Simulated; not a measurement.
# linear Ti chain: one chain at several levels of theory, part 2 of 4

Wanted: the relaxed geometry and the open channels of the linear Ti chain, by several methods.

DFT PBE, plane waves, PAW; relaxation of a chain's period (the session's first sound run).

So far. Step 2 (Relaxing the period, level PBE, cutoff 420 eV): The cell's length comes to 2.631 Å with an absolute moment of 3.02 μB a cell.

## Step 3: The wire at its relaxed period, level PBE, cutoff 420 eV

This step: DFT PBE, plane waves, PAW; channels and complex bands of a perfect chain.

At the relaxed period the Bloch states of the perfect chain are found at each energy: those that move forward count the open channels, and those that decay describe how a disturbance dies away inside the wire itself. An energy step of 0.035 eV is under the 0.039 eV that the program asks for its thermal average at 300 K.

Input file input.yaml:

```yaml
crystal:
  lattice:
    - [7.5, 0.0, 0.0]
    - [0.0, 7.5, 0.0]
    - [0.0, 0.0, 2.6307415011]
  atoms:
    - { symbol: Ti, position: [0.5, 0.5, 0.0], spin: 1.94 }
magnetization:
  spin_polarized: true
kpoints:
  mp_grid: { grid: [1, 1, 31] }
  band_path: { path: ["Γ", Z], npoints: 60 }
scf:
  occupations: { method: fermi_dirac, width: 0.05 }
hamiltonian:
  xc: pbe
output:
  transmission:
    e_range: [-2, 2]
    de: 0.035
    kmesh: [1, 1]
    reduced_basis: true
    leads: [[0, 0]]
  dos: { projected: true, e_range: [-6, 4] }
  write_potential: true
  write_density: true
  volumetric_format: npy
  elf: true
```

Launch:

```bash
> dft run input.yaml --threads 4 --pin off --max-ram 8192MiB --backend cpu --events-out ev --progress --plain --runs-dir out
```

Numbers of over 12 decimals in the logs are rounded to 6 here.

What it wrote:

```text
[...]
Crystal: 1 atoms, lattice volume = 147.979 Å³
Basis set: ecut = 420 eV, 2913 PW (Γ)
Bands: 11, of which v1, the nominal top of the filled ones, is band 6 counted from 1 (5 counted from 0)
Symmetry: 16 space group operations
[...]
k-points: 16 of 31
[...]
Starting moments: Σ|m| = 1.94 μB on 1 of 1 site
[...]
SCF iter   1: F=—  HF=-2495.559753 eV  |F-HF|=—  |Δ(HF+E_count)|=         —  Δρ=1.35e-2 (↑1.35e-2 ↓8.39e-3)  dr2=1.44e0  dr2_m=2.16e-2  M=2.398 μB ∫|m|=2.398 μB  β_m=0.30  ethr=3.10e-3  ⟨swp⟩=5.2  Hψ=2077  notcnv=0
[...]
SCF iter  10: F=-2495.989899 eV  HF=-2495.989899 eV  |F-HF|=2.08e-9  |Δ(HF+E_count)|=   1.43e-8  Δρ=2.19e-6 (↑2.19e-6 ↓1.24e-6)  dr2=2.86e-9  dr2_m=3.71e-9  M=3.019 μB ∫|m|=3.019 μB  ethr=3.96e-10  ⟨swp⟩=1.8  Hψ=1039  notcnv=0
SCF 1 converged in 10 iterations: F = -2495.989899 eV  dr2 = 2.86e-9
[...]
the search or the solves at the SCF's close seem to have found levels that the self-consistency loop had missed (the run counts 4). By its estimate they hold under 1e-12 electrons; where the run keeps them, the occupations were computed again with them
transmission: 8 of 48 steps passed
transmission: 12 of 48 steps passed
[...]
transmission: 48 of 48 steps passed
WARN: The output density's exchange-correlation potential varies sharply where the density is thin. Do not read a vacuum level from v_tot or v_xc, or from such a field of the output density. On a cell that repeats whose density bears no net charge and no dipole along the vacuum's axis use v_es (v_loc + v_h of the components); under efield.dipole_correction with no amplitude use v_es + v_field, which holds any externa [...]
NSCF: frozen V_eff on 61 k-points
SCF converged after 10 iterations
Magnetization: 3.0195 μB (7.5097 up, 4.4903 down)
Absolute magnetization: 3.0195 μB (∫|ρ↑−ρ↓|, with the PAW one-centre terms)
[...]
Per-site moments (μB) at R_I (Å): [(1.936313, 1.085181)]
Free energy (F): -2495.989899 eV
[...]
Internal energy: -2495.967363 eV  (E = F + TS)
E sigma→0 (E₀):  -2495.978631 eV
Entropy (-TS):   -0.022536 eV (-22.536 meV/atom)
Fermi energy:    -1.267585 eV
[...]
--- Band table (eV; the first three rows and the last of 32) ---
  k-point 0 ↑: bands = [... 2 lower, -35.4014, -34.8698, -4.6933, -2.4954, -1.6997, -1.6423, -0.4173, -0.4173, ... 1 higher]
  k-point 1 ↑: bands = [... 2 lower, -35.4004, -34.8789, -4.6568, -2.4754, -1.6907, -1.6338, -0.4699, -0.4699, ... 1 higher]
  k-point 2 ↑: bands = [... 2 lower, -35.3974, -34.9058, -4.5479, -2.4156, -1.6640, -1.6085, -0.6053, -0.6053, ... 1 higher]
  k-point 15 ↓: bands = [... 2 lower, -33.4214, -33.4214, -0.8914, -0.8914, 1.0622, 1.0670, 1.3299, 2.3621, ... 1 higher]
--- Transmission ---
  basis      : 497 plane waves across, 4 finite elements along
  points     : 1, standing for a mesh of 1 x 1
  filling    : by the input's occupations and mesh, since the crystals that have channels conduct as metals do. If one of these is a semiconductor, that mesh has misplaced its level
  energies   : 115 from -2.000000 to 1.990000 eV about the Fermi level, 0.035000 eV apart; the leads are filled to 0.000000 eV, and channels, transmission and decay are at -0.005000 eV
  crystal 0  : Ti1, at the sites [0, 0], period 2.6307 Å: whole cells are its period
    offset         : up to 0.0000 Å between an atom of the period and one for which it stands
    filled         : 3.7 meV over the level at which it is neutral
    channels       : 6.000000e0 up, 1.000000e0 down
    conductance    : 4.8210e14 S/m² at 300 K; may be off by some 0.0 % by where its bands' edges are placed, 0.0 % from the distance to neutral
```

Wall time 24 s (4 threads of Arm Neoverse V2, shared host); peak memory 0.54 GiB; 86 s of CPU time.

This step gave:

```
energy at zero smearing                                   : -2495.9786 eV
total moment                                              : 3.019 μB
absolute moment                                           : 3.019 μB
channels at the energy nearest the Fermi level, spin up   : 6
channels at the energy nearest the Fermi level, spin down : 1
conductance of the lead as this run defines it            : 3.500 G₀
band gap                                                  : 0 eV
```

Open channels of the lead against energy, zero at the Fermi level:

```
energy (eV)  spin up  spin down
     -2.000        1          0
     -1.790        1          1
     -1.615        1          1
     -1.405        3          1
     -1.195        4          1
     -0.985        4          1
     -0.810        4          1
     -0.600        4          1
     -0.390        5          1
     -0.215        6          1
     -0.005        6          1
      0.205        6          1
      0.415        6          4
      0.590        4          4
      0.800        4          4
      1.010        1          4
      1.185        1          4
      1.395        1          6
      1.605        1          6
      1.815        3          6
```

Spin up; the slowest values at each energy, most degenerate partners merged, listed up to 1.5 1/Å. The Im kz of the slowest decaying states by energy, zero at the Fermi level:

```
energy (eV)  decay 1 (Å⁻¹)  decay 2 (Å⁻¹)  decay 3 (Å⁻¹)  decay 4 (Å⁻¹)
    -2.0000          0.381          0.473          0.877          0.914
    -1.7550          0.260          0.392          0.818          0.855
    -1.5100          0.288          0.752          0.789           1.01
    -1.2650          0.105          0.674          0.712          0.980
    -0.9850          0.564          0.605          0.941           1.08
    -0.7400          0.432          0.480          0.906           1.05
    -0.4950          0.201          0.284          0.870           1.01
    -0.2500          0.833          0.978           1.16           1.31
    -0.0050          0.794          0.942           1.13           1.29
     0.2400          0.755          0.905           1.09           1.26
     0.4850          0.715          0.866           1.06           1.24
     0.7650          0.356          0.364          0.669          0.819
     1.0100         0.0569          0.120          0.487          0.491
     1.2550          0.156          0.178          0.576          0.579
     1.5000          0.132          0.246          0.575          0.645
     1.7450          0.298          0.561          0.625          0.700
```

Spin down; the slowest values at each energy, most degenerate partners merged, listed up to 1.5 1/Å. The Im kz of the slowest decaying states by energy, zero at the Fermi level:

```csv
energy (eV),decay 1 (Å⁻¹),decay 2 (Å⁻¹),decay 3 (Å⁻¹),decay 4 (Å⁻¹)
-2.000,0.175,0.767,0.831,1.11
-1.790,0.731,0.799,1.08,1.15
-1.615,0.699,0.770,1.06,1.12
-1.405,0.659,0.733,1.02,1.09
-1.195,0.617,0.694,0.990,1.06
-0.985,0.572,0.651,0.955,1.02
-0.810,0.532,0.612,0.924,0.990
-0.600,0.479,0.560,0.884,0.949
-0.390,0.419,0.500,0.841,0.906
-0.215,0.362,0.443,0.803,0.867
-0.005,0.278,0.359,0.752,0.817
0.205,0.154,0.242,0.696,0.761
0.415,0.632,0.697,0.842,0.962
0.590,0.570,0.636,0.811,0.937
0.800,0.480,0.550,0.773,0.904
1.010,0.359,0.439,0.732,0.871
1.185,0.193,0.306,0.695,0.842
1.395,0.647,0.806,1.04,1.19
1.605,0.593,0.768,1.01,1.17
1.815,0.527,0.727,0.971,1.14
```

The electronic bands at the labelled points (eV, zero at the Fermi level):

| point | up 7 | up 8 | up 9 | up 10 | down 5 | down 6 | down 7 | down 8 |
| --- | --- | --- | --- | --- | --- | --- | --- | --- |
| Γ | -0.43 | -0.37 | 0.85 | 0.85 | -1.82 | 0.30 | 1.25 | 1.34 |
| halfway | -0.59 | -0.09 | 0.02 | 0.06 | 0.01 | 1.23 | 1.23 | 1.62 |
| Z | 0.51 | 0.53 | 0.98 | 2.11 | 0.37 | 0.37 | 2.33 | 2.34 |

Spin density in the ca plane at fractional y = 0.500, with atoms of Ti within 0.2 Å of it.

Values in e/Å³, 24 rows by 14 columns, each cell a mean:
```
0.0 0.0 0.0 0.0 0.0 0.0 0.0 0.0 0.0 0.0 0.0 0.0 0.0 0.0
0.0 0.0 0.0 0.0 0.0 0.0 0.0 0.0 0.0 0.0 0.0 0.0 0.0 0.0
0.0 0.0 0.0 0.0 0.0 0.0 0.0 0.0 0.0 0.0 0.0 0.0 0.0 0.0
0.0 0.0 0.0 0.0 0.0 0.0 0.0 0.0 0.0 0.0 0.0 0.0 0.0 0.0
0.0 0.0 0.0 0.0 0.0 0.0 0.0 0.0 0.0 0.0 0.0 0.0 0.0 0.0
0.0 0.0 0.0 0.0 0.0 0.0 0.0 0.0 0.0 0.0 0.0 0.0 0.0 0.0
0.0 0.0 0.0 0.0 0.0 0.0 0.0 0.0 0.0 0.0 0.0 0.0 0.0 0.0
0.1 0.1 0.1 0.0 0.0 0.0 0.0 0.0 0.0 0.0 0.0 0.0 0.1 0.1
0.1 0.1 0.1 0.1 0.1 0.1 0.1 0.1 0.1 0.1 0.1 0.1 0.1 0.1
0.4 0.4 0.3 0.2 0.1 0.1 0.1 0.1 0.1 0.1 0.1 0.2 0.3 0.4
1.1 1.0 0.7 0.4 0.2 0.1 0.1 0.1 0.1 0.1 0.2 0.4 0.7 1.0
1.7 1.5 1.0 0.6 0.3 0.2 0.1 0.1 0.1 0.2 0.3 0.6 1.0 1.5
1.3 1.2 0.9 0.5 0.3 0.1 0.1 0.1 0.1 0.1 0.3 0.5 0.9 1.2
0.6 0.6 0.4 0.3 0.2 0.1 0.1 0.1 0.1 0.1 0.2 0.3 0.4 0.6
0.2 0.2 0.2 0.1 0.1 0.1 0.1 0.1 0.1 0.1 0.1 0.1 0.2 0.2
0.1 0.1 0.1 0.1 0.1 0.1 0.0 0.0 0.0 0.1 0.1 0.1 0.1 0.1
0.0 0.0 0.0 0.0 0.0 0.0 0.0 0.0 0.0 0.0 0.0 0.0 0.0 0.0
0.0 0.0 0.0 0.0 0.0 0.0 0.0 0.0 0.0 0.0 0.0 0.0 0.0 0.0
0.0 0.0 0.0 0.0 0.0 0.0 0.0 0.0 0.0 0.0 0.0 0.0 0.0 0.0
0.0 0.0 0.0 0.0 0.0 0.0 0.0 0.0 0.0 0.0 0.0 0.0 0.0 0.0
0.0 0.0 0.0 0.0 0.0 0.0 0.0 0.0 0.0 0.0 0.0 0.0 0.0 0.0
0.0 0.0 0.0 0.0 0.0 0.0 0.0 0.0 0.0 0.0 0.0 0.0 0.0 0.0
0.0 0.0 0.0 0.0 0.0 0.0 0.0 0.0 0.0 0.0 0.0 0.0 0.0 0.0
0.0 0.0 0.0 0.0 0.0 0.0 0.0 0.0 0.0 0.0 0.0 0.0 0.0 0.0
```
Columns run along c (2.6 Å), rows up along a (7.5 Å). Atoms in or near the plane, at fractional coordinates: Ti at (0.00, 0.50).

ELF in the ca plane at fractional y = 0.500, with atoms of Ti within 0.2 Å of it. It is the smooth field of the valence electrons, not physical close to the nuclei.

Values, 24 rows by 14 columns, each cell a mean:
```
0.05 0.05 0.05 0.04 0.04 0.03 0.03 0.03 0.03 0.03 0.04 0.04 0.05 0.05
0.09 0.09 0.08 0.08 0.08 0.07 0.07 0.07 0.07 0.07 0.08 0.08 0.08 0.09
0.14 0.15 0.15 0.15 0.15 0.16 0.16 0.16 0.16 0.16 0.15 0.15 0.15 0.15
0.20 0.20 0.21 0.23 0.26 0.28 0.30 0.30 0.30 0.28 0.26 0.23 0.21 0.20
0.24 0.24 0.27 0.31 0.36 0.41 0.44 0.45 0.44 0.41 0.36 0.31 0.27 0.24
0.24 0.25 0.29 0.35 0.43 0.51 0.57 0.59 0.57 0.51 0.43 0.35 0.29 0.25
0.17 0.19 0.23 0.31 0.42 0.54 0.62 0.65 0.62 0.54 0.42 0.31 0.23 0.19
0.11 0.12 0.14 0.20 0.30 0.46 0.59 0.64 0.59 0.46 0.30 0.20 0.14 0.12
0.26 0.24 0.20 0.18 0.21 0.32 0.48 0.55 0.48 0.32 0.21 0.18 0.20 0.24
0.60 0.58 0.51 0.37 0.24 0.23 0.35 0.44 0.35 0.23 0.24 0.37 0.51 0.58
0.40 0.48 0.60 0.59 0.41 0.24 0.27 0.34 0.27 0.24 0.41 0.59 0.60 0.48
0.03 0.12 0.45 0.62 0.49 0.28 0.24 0.31 0.24 0.28 0.49 0.62 0.45 0.12
0.23 0.34 0.56 0.61 0.45 0.25 0.26 0.32 0.26 0.25 0.45 0.61 0.56 0.34
0.60 0.61 0.59 0.48 0.30 0.23 0.31 0.39 0.31 0.23 0.30 0.48 0.59 0.61
0.39 0.36 0.29 0.22 0.20 0.28 0.43 0.51 0.43 0.28 0.20 0.22 0.29 0.36
0.13 0.13 0.14 0.18 0.26 0.41 0.56 0.62 0.56 0.41 0.26 0.18 0.14 0.13
0.14 0.15 0.19 0.27 0.39 0.52 0.62 0.65 0.62 0.52 0.39 0.27 0.19 0.15
0.22 0.24 0.28 0.35 0.44 0.53 0.59 0.61 0.59 0.53 0.44 0.35 0.28 0.24
0.24 0.25 0.28 0.33 0.39 0.45 0.50 0.52 0.50 0.45 0.39 0.33 0.28 0.25
0.21 0.22 0.24 0.26 0.29 0.32 0.34 0.35 0.34 0.32 0.29 0.26 0.24 0.22
0.16 0.17 0.17 0.18 0.19 0.20 0.21 0.21 0.21 0.20 0.19 0.18 0.17 0.17
0.11 0.11 0.11 0.10 0.10 0.10 0.10 0.10 0.10 0.10 0.10 0.10 0.11 0.11
0.06 0.06 0.06 0.05 0.04 0.04 0.04 0.04 0.04 0.04 0.04 0.05 0.06 0.06
0.04 0.04 0.04 0.03 0.03 0.02 0.02 0.02 0.02 0.02 0.03 0.03 0.04 0.04
```
Columns run along c (2.6 Å), rows up along a (7.5 Å). Atoms in or near the plane, at fractional coordinates: Ti at (0.00, 0.50).

Electrostatic potential energy in the ca plane at fractional y = 0.500, with atoms of Ti within 0.2 Å of it. With pseudopotentials it is smooth inside the atoms' cores, unlike the true potential.

Ten even steps from '0' (-39 eV) to '9' (2 eV), each cell a mean:
```
99999999999999
99999999999999
99999999999999
99999999999999
99999999999999
99999999999999
99999999999999
88889999999888
66678899988766
12346788876432
00014678764100
00002577752000
00013678763100
01135788875311
44567889887654
77888999998887
99999999999999
99999999999999
99999999999999
99999999999999
99999999999999
99999999999999
99999999999999
99999999999999
```
Columns run along c (2.6 Å; values clipped at the 3rd and 97th percentile), rows up along a (7.5 Å). Atoms in or near the plane, at fractional coordinates: Ti at (0.00, 0.50).

By hand: the program gives 4.8210 × 10^14 S/m² over the cell's cross-section of 56.25 Å² = 5.625 × 10^-19 m², so one cell conducts 2.712 × 10^-4 S. Divided by G0 = 2e²/h = 7.748 × 10^-5 S this is 3.50 G0, a resistance of 3.69 kΩ.

At the computed energy nearest the Fermi level there are 6 spin-up and 1 spin-down channels, and the thermal average gives 3.50 G₀.

## Step 4: Relaxation of atoms and period

This step: DFT RPBE, plane waves, PAW; relaxation of a chain's period.

The relaxation is repeated under another functional. RPBE strengthens the exchange enhancement and tends to longer, weaker bonds than PBE.

input.yaml, the sections that differ from step 3:

```yaml
crystal:
  lattice:
    - [7.5, 0.0, 0.0]
    - [0.0, 7.5, 0.0]
    - [0.0, 0.0, 2.976]
  atoms:
    - { symbol: Ti, position: [0.5, 0.5, 0.0], spin: 2.0 }
kpoints:
  mp_grid: { grid: [1, 1, 27] }
hamiltonian:
  xc: rpbe
relax:
  cell: { fix: [a, b, alpha, beta, gamma] }
  max_steps: 60
# magnetization, scf: as in step 3
# output: removed
```

What it wrote:

```text
[...]
Crystal: 1 atoms, lattice volume = 167.400 Å³
Basis set: ecut = 420 eV, 3265 PW (Γ), exchange–correlation on 108×108×40 points (8 copies of the dense FFT grid, shifted against one another)
Bands: 11, of which v1, the nominal top of the filled ones, is band 6 counted from 1 (5 counted from 0)
Symmetry: 16 space group operations
[...]
-0.302716       0.000000       0.000000
        0.000000      -0.302716       0.000000
        0.000000       0.000000      -0.021250
  P = ⅓ Tr σ = -0.2089 GPa (-2.089 kbar)
--- Relaxed structure (4 steps of the walk, 4 accepted, 1 SCFs on fresh bases) ---
[...]
cell:  # Å, volume = 157.0792 Å³
    - [7.5, 0.0, 0.0]
    - [0.0, 7.5, 0.0]
    - [0.0, 0.0, 2.792519]
  atoms:
    - { symbol: Ti, position: [0.5, 0.5, 0.0] }
[key lines of the parts left out:]
SCF converged after 8 iterations
Magnetization: 2.9143 μB (7.4572 up, 4.5428 down)
Free energy (F): -2500.654427 eV
Fermi energy:    -1.233104 eV
```

The job ended after 4.8 s (4 threads; peak memory 0.42 GiB).

Step by step:

```
step  energy less that of the first step (eV)  largest force component (eV/Å)  pressure (GPa)  volume (Å³)
   1                                   0.0000                          0.0000           -0.60       167.40
   2                                  -0.0215                          0.0000           -0.49       164.05
   3                                  -0.0412                          0.0000           -0.15       155.89
   4                                  -0.0416                          0.0000           -0.21       157.08
  5*                                  -0.0413                          0.0000           -0.21       157.08
```

Relaxation steps marked * repeat the geometry before them on a plane-wave basis chosen anew for their cell, so energy and pressure can jump there.

```csv
cell as run,before,after,change
c (Å),2.976,2.793,-6.2 %
```

Final coordinates:

```xyz
1
Lattice="7.5000 0.0000 0.0000 0.0000 7.5000 0.0000 0.0000 0.0000 2.7925" Properties=species:S:1:pos:R:3
Ti    3.7500    3.7500    0.0000
```

The cell's length comes to 2.793 Å, +6.1 % against the first run, with an absolute moment of 2.91 μB a cell.

## Step 5: The perfect wire, level RPBE, cutoff 420 eV

This step: DFT RPBE, plane waves, PAW; channels and complex bands of a perfect chain.

The channels are counted again under RPBE, at the period that it gave.

input.yaml, the sections that differ from step 4:

```yaml
crystal:
  lattice:
    - [7.5, 0.0, 0.0]
    - [0.0, 7.5, 0.0]
    - [0.0, 0.0, 2.7925193953]
  atoms:
    - { symbol: Ti, position: [0.5, 0.5, 0.0], spin: 2.01 }
kpoints:
  mp_grid: { grid: [1, 1, 29] }
  band_path: { path: ["Γ", Z], npoints: 60 }
output:
  transmission:
    e_range: [-2, 2]
    de: 0.035
    kmesh: [1, 1]
    reduced_basis: true
    leads: [[0, 0]]
  dos: { projected: true, e_range: [-6, 4] }
# magnetization, scf, hamiltonian: as in step 4
# relax: removed
```

What it wrote:

```text
Warning: where an SCF of this run starts from atoms to list the orders of its open shells, Ti (site 0, from 0) starts with 2.00 μB on its 3d shell, in the place of the 2.01 μB that the deck gives it: its open shells can hold no more by Hund's first rule. To start from spheres of the given moment, type scf.initial_density.shell_occupations: []
[...]
Crystal: 1 atoms, lattice volume = 157.079 Å³
[...]
--- Transmission ---
  basis      : 497 plane waves across, 4 finite elements along
  points     : 1, standing for a mesh of 1 x 1
[...]
crystal 0  : Ti1, at the sites [0, 0], period 2.7925 Å: whole cells are its period
[...]
filled         : 13.6 meV over the level at which it is neutral
    channels       : 5.000000e0 up, 1.000000e0 down
[...]
[key lines of the parts left out:]
SCF converged after 32 iterations
Magnetization: 2.9523 μB (7.4761 up, 4.5239 down)
Free energy (F): -2500.655231 eV
Fermi energy:    -1.196203 eV
```

Run time: 21 s. Hardware: 4 threads; peak memory 0.45 GiB; 74 s of CPU time.

At the computed energy nearest the Fermi level there are 5 spin-up and 1 spin-down channels, and the thermal average gives 2.74 G₀.

## Step 6: The relaxed wire, cutoff 500 eV

This step: DFT r2SCAN, plane waves, PAW; relaxation of a chain's period.

The relaxation is repeated under another functional. r2SCAN also reads the kinetic-energy density; it often gives larger moments and wider gaps than PBE, at a higher cost. Against the first PBE run of this kind, the cutoff is 500 eV against 420.

input.yaml, the sections that differ from step 5:

```yaml
crystal:
  lattice:
    - [7.5, 0.0, 0.0]
    - [0.0, 7.5, 0.0]
    - [0.0, 0.0, 2.976]
  atoms:
    - { symbol: Ti, position: [0.5, 0.5, 0.0], spin: 2.0 }
kpoints:
  mp_grid: { grid: [1, 1, 27] }
hamiltonian:
  xc: r2scan
relax:
  cell: { fix: [a, b, alpha, beta, gamma] }
  max_steps: 60
# magnetization, scf: as in step 5
# output: removed
```

What it wrote:

```text
[...]
Crystal: 1 atoms, lattice volume = 167.400 Å³
Basis set: ecut = 500 eV, 4283 PW (Γ), exchange–correlation on 240×240×96 points (64 copies of the dense FFT grid, shifted against one another)
Bands: 11, of which v1, the nominal top of the filled ones, is band 6 counted from 1 (5 counted from 0)
Symmetry: 16 space group operations
[...]
-0.385003       0.000000       0.000000
        0.000000      -0.385003       0.000000
        0.000000       0.000000      -0.039148
  P = ⅓ Tr σ = -0.2697 GPa (-2.697 kbar)
--- Relaxed structure (3 steps of the walk, 3 accepted, 1 SCFs on fresh bases) ---
[...]
cell:  # Å, volume = 154.9468 Å³
    - [7.5, 0.0, 0.0]
    - [0.0, 7.5, 0.0]
    - [0.0, 0.0, 2.754610]
  atoms:
    - { symbol: Ti, position: [0.5, 0.5, 0.0] }
[key lines of the parts left out:]
SCF converged after 11 iterations
Magnetization: 3.0396 μB (7.5198 up, 4.4802 down)
Free energy (F): -2500.826425 eV
Fermi energy:    -1.419496 eV
```

Elapsed: 14 s, on 4 threads; peak memory 0.81 GiB; 53 s of CPU time.

The steps of the relaxation:

```csv
step,energy less that of the first step (eV),largest force component (eV/Å),pressure (GPa),volume (Å³)
1,0.0000,0.0000,-0.76,167.40
2,-0.0365,0.0000,-0.63,163.11
3,-0.0679,0.0000,-0.26,154.95
4*,-0.0672,0.0000,-0.27,154.95
```

Relaxation steps marked * repeat the geometry before them on a plane-wave basis chosen anew for their cell, so energy and pressure can jump there.

```
cell as run  before  after  change
      c (Å)   2.976  2.755  -7.4 %
```

Final coordinates:

```
Ti
1.0
     7.50000    0.00000    0.00000
     0.00000    7.50000    0.00000
     0.00000    0.00000    2.75461
Ti
1
Direct
  0.50000 0.50000 0.00000
```

The cell's length comes to 2.755 Å, +4.7 % against the first run, with an absolute moment of 3.04 μB a cell.

[end of part 2 of 4]

[Logs are printed without paths, hosts, clocks, repeated set-up lines and the standing remarks that a program may print on its own settings, such as how far it seeks lower states.]

[Hosts, paths, dates, database ids (printed as entryN), source tags and the programs' standing remarks are cut or masked in the printed files.]
